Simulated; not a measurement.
Records of electronic-structure calculations.

## Slab bands of Ag(111)-(√3×√3)R30°-As surface alloy

The cell holds 15 atoms: 14 Ag and 1 As. Cell: a = 5.009 Å, b = 5.009 Å, c = 28.045 Å, α = 90.0°, β = 90.0°, γ = 60.0°. Vacuum lies along c.

| Item | Value |
| --- | --- |
| method | plane-wave DFT, LDA, built-in PAW (and 2 further levels or steps) |
| program | unnamed code |
| settings of one run | cutoff 420 eV, 12×12×1 k-mesh, Fermi-Dirac occupations, smearing width 0.05 eV, surface Ag(111)-(√3×√3)R30°-As surface alloy, PAW set soft 2 |
| cost | 5 runs, 2.1 h in all on 4 threads of Arm Neoverse V1, shared host (the runs of this entry) |
| notes | The program’s warnings: xc potential rough in thin density. The in-plane lattice is held at a typed value, so part of the relaxation answers the strain against the functional’s own lattice constant. Image-potential states are missing at this level, since the potential falls off too fast in the vacuum. |
| work function, upper face | 4.79 eV |
| work function, lower face | 4.86 eV |
| largest split over 2k that stays linear in k | 0.127 eV Å |

No level at the symmetry points, from 3 eV under the Fermi level to 2.0 eV over it, passes the bound for weight on the outer layers. The strongest linear splitting near the zone centre, 0.13 eV·Å, belongs to the levels at -1.98 eV.

[Hosts, paths, dates, database ids (printed as entryN), source tags and the programs' standing remarks are cut or masked in the printed files.]

[Maps of the electrostatic potential energy from the program leave out the sawtooth potential of an applied field or a dipole correction, so their vacuum need not be flat; planar profiles and work functions include it.]
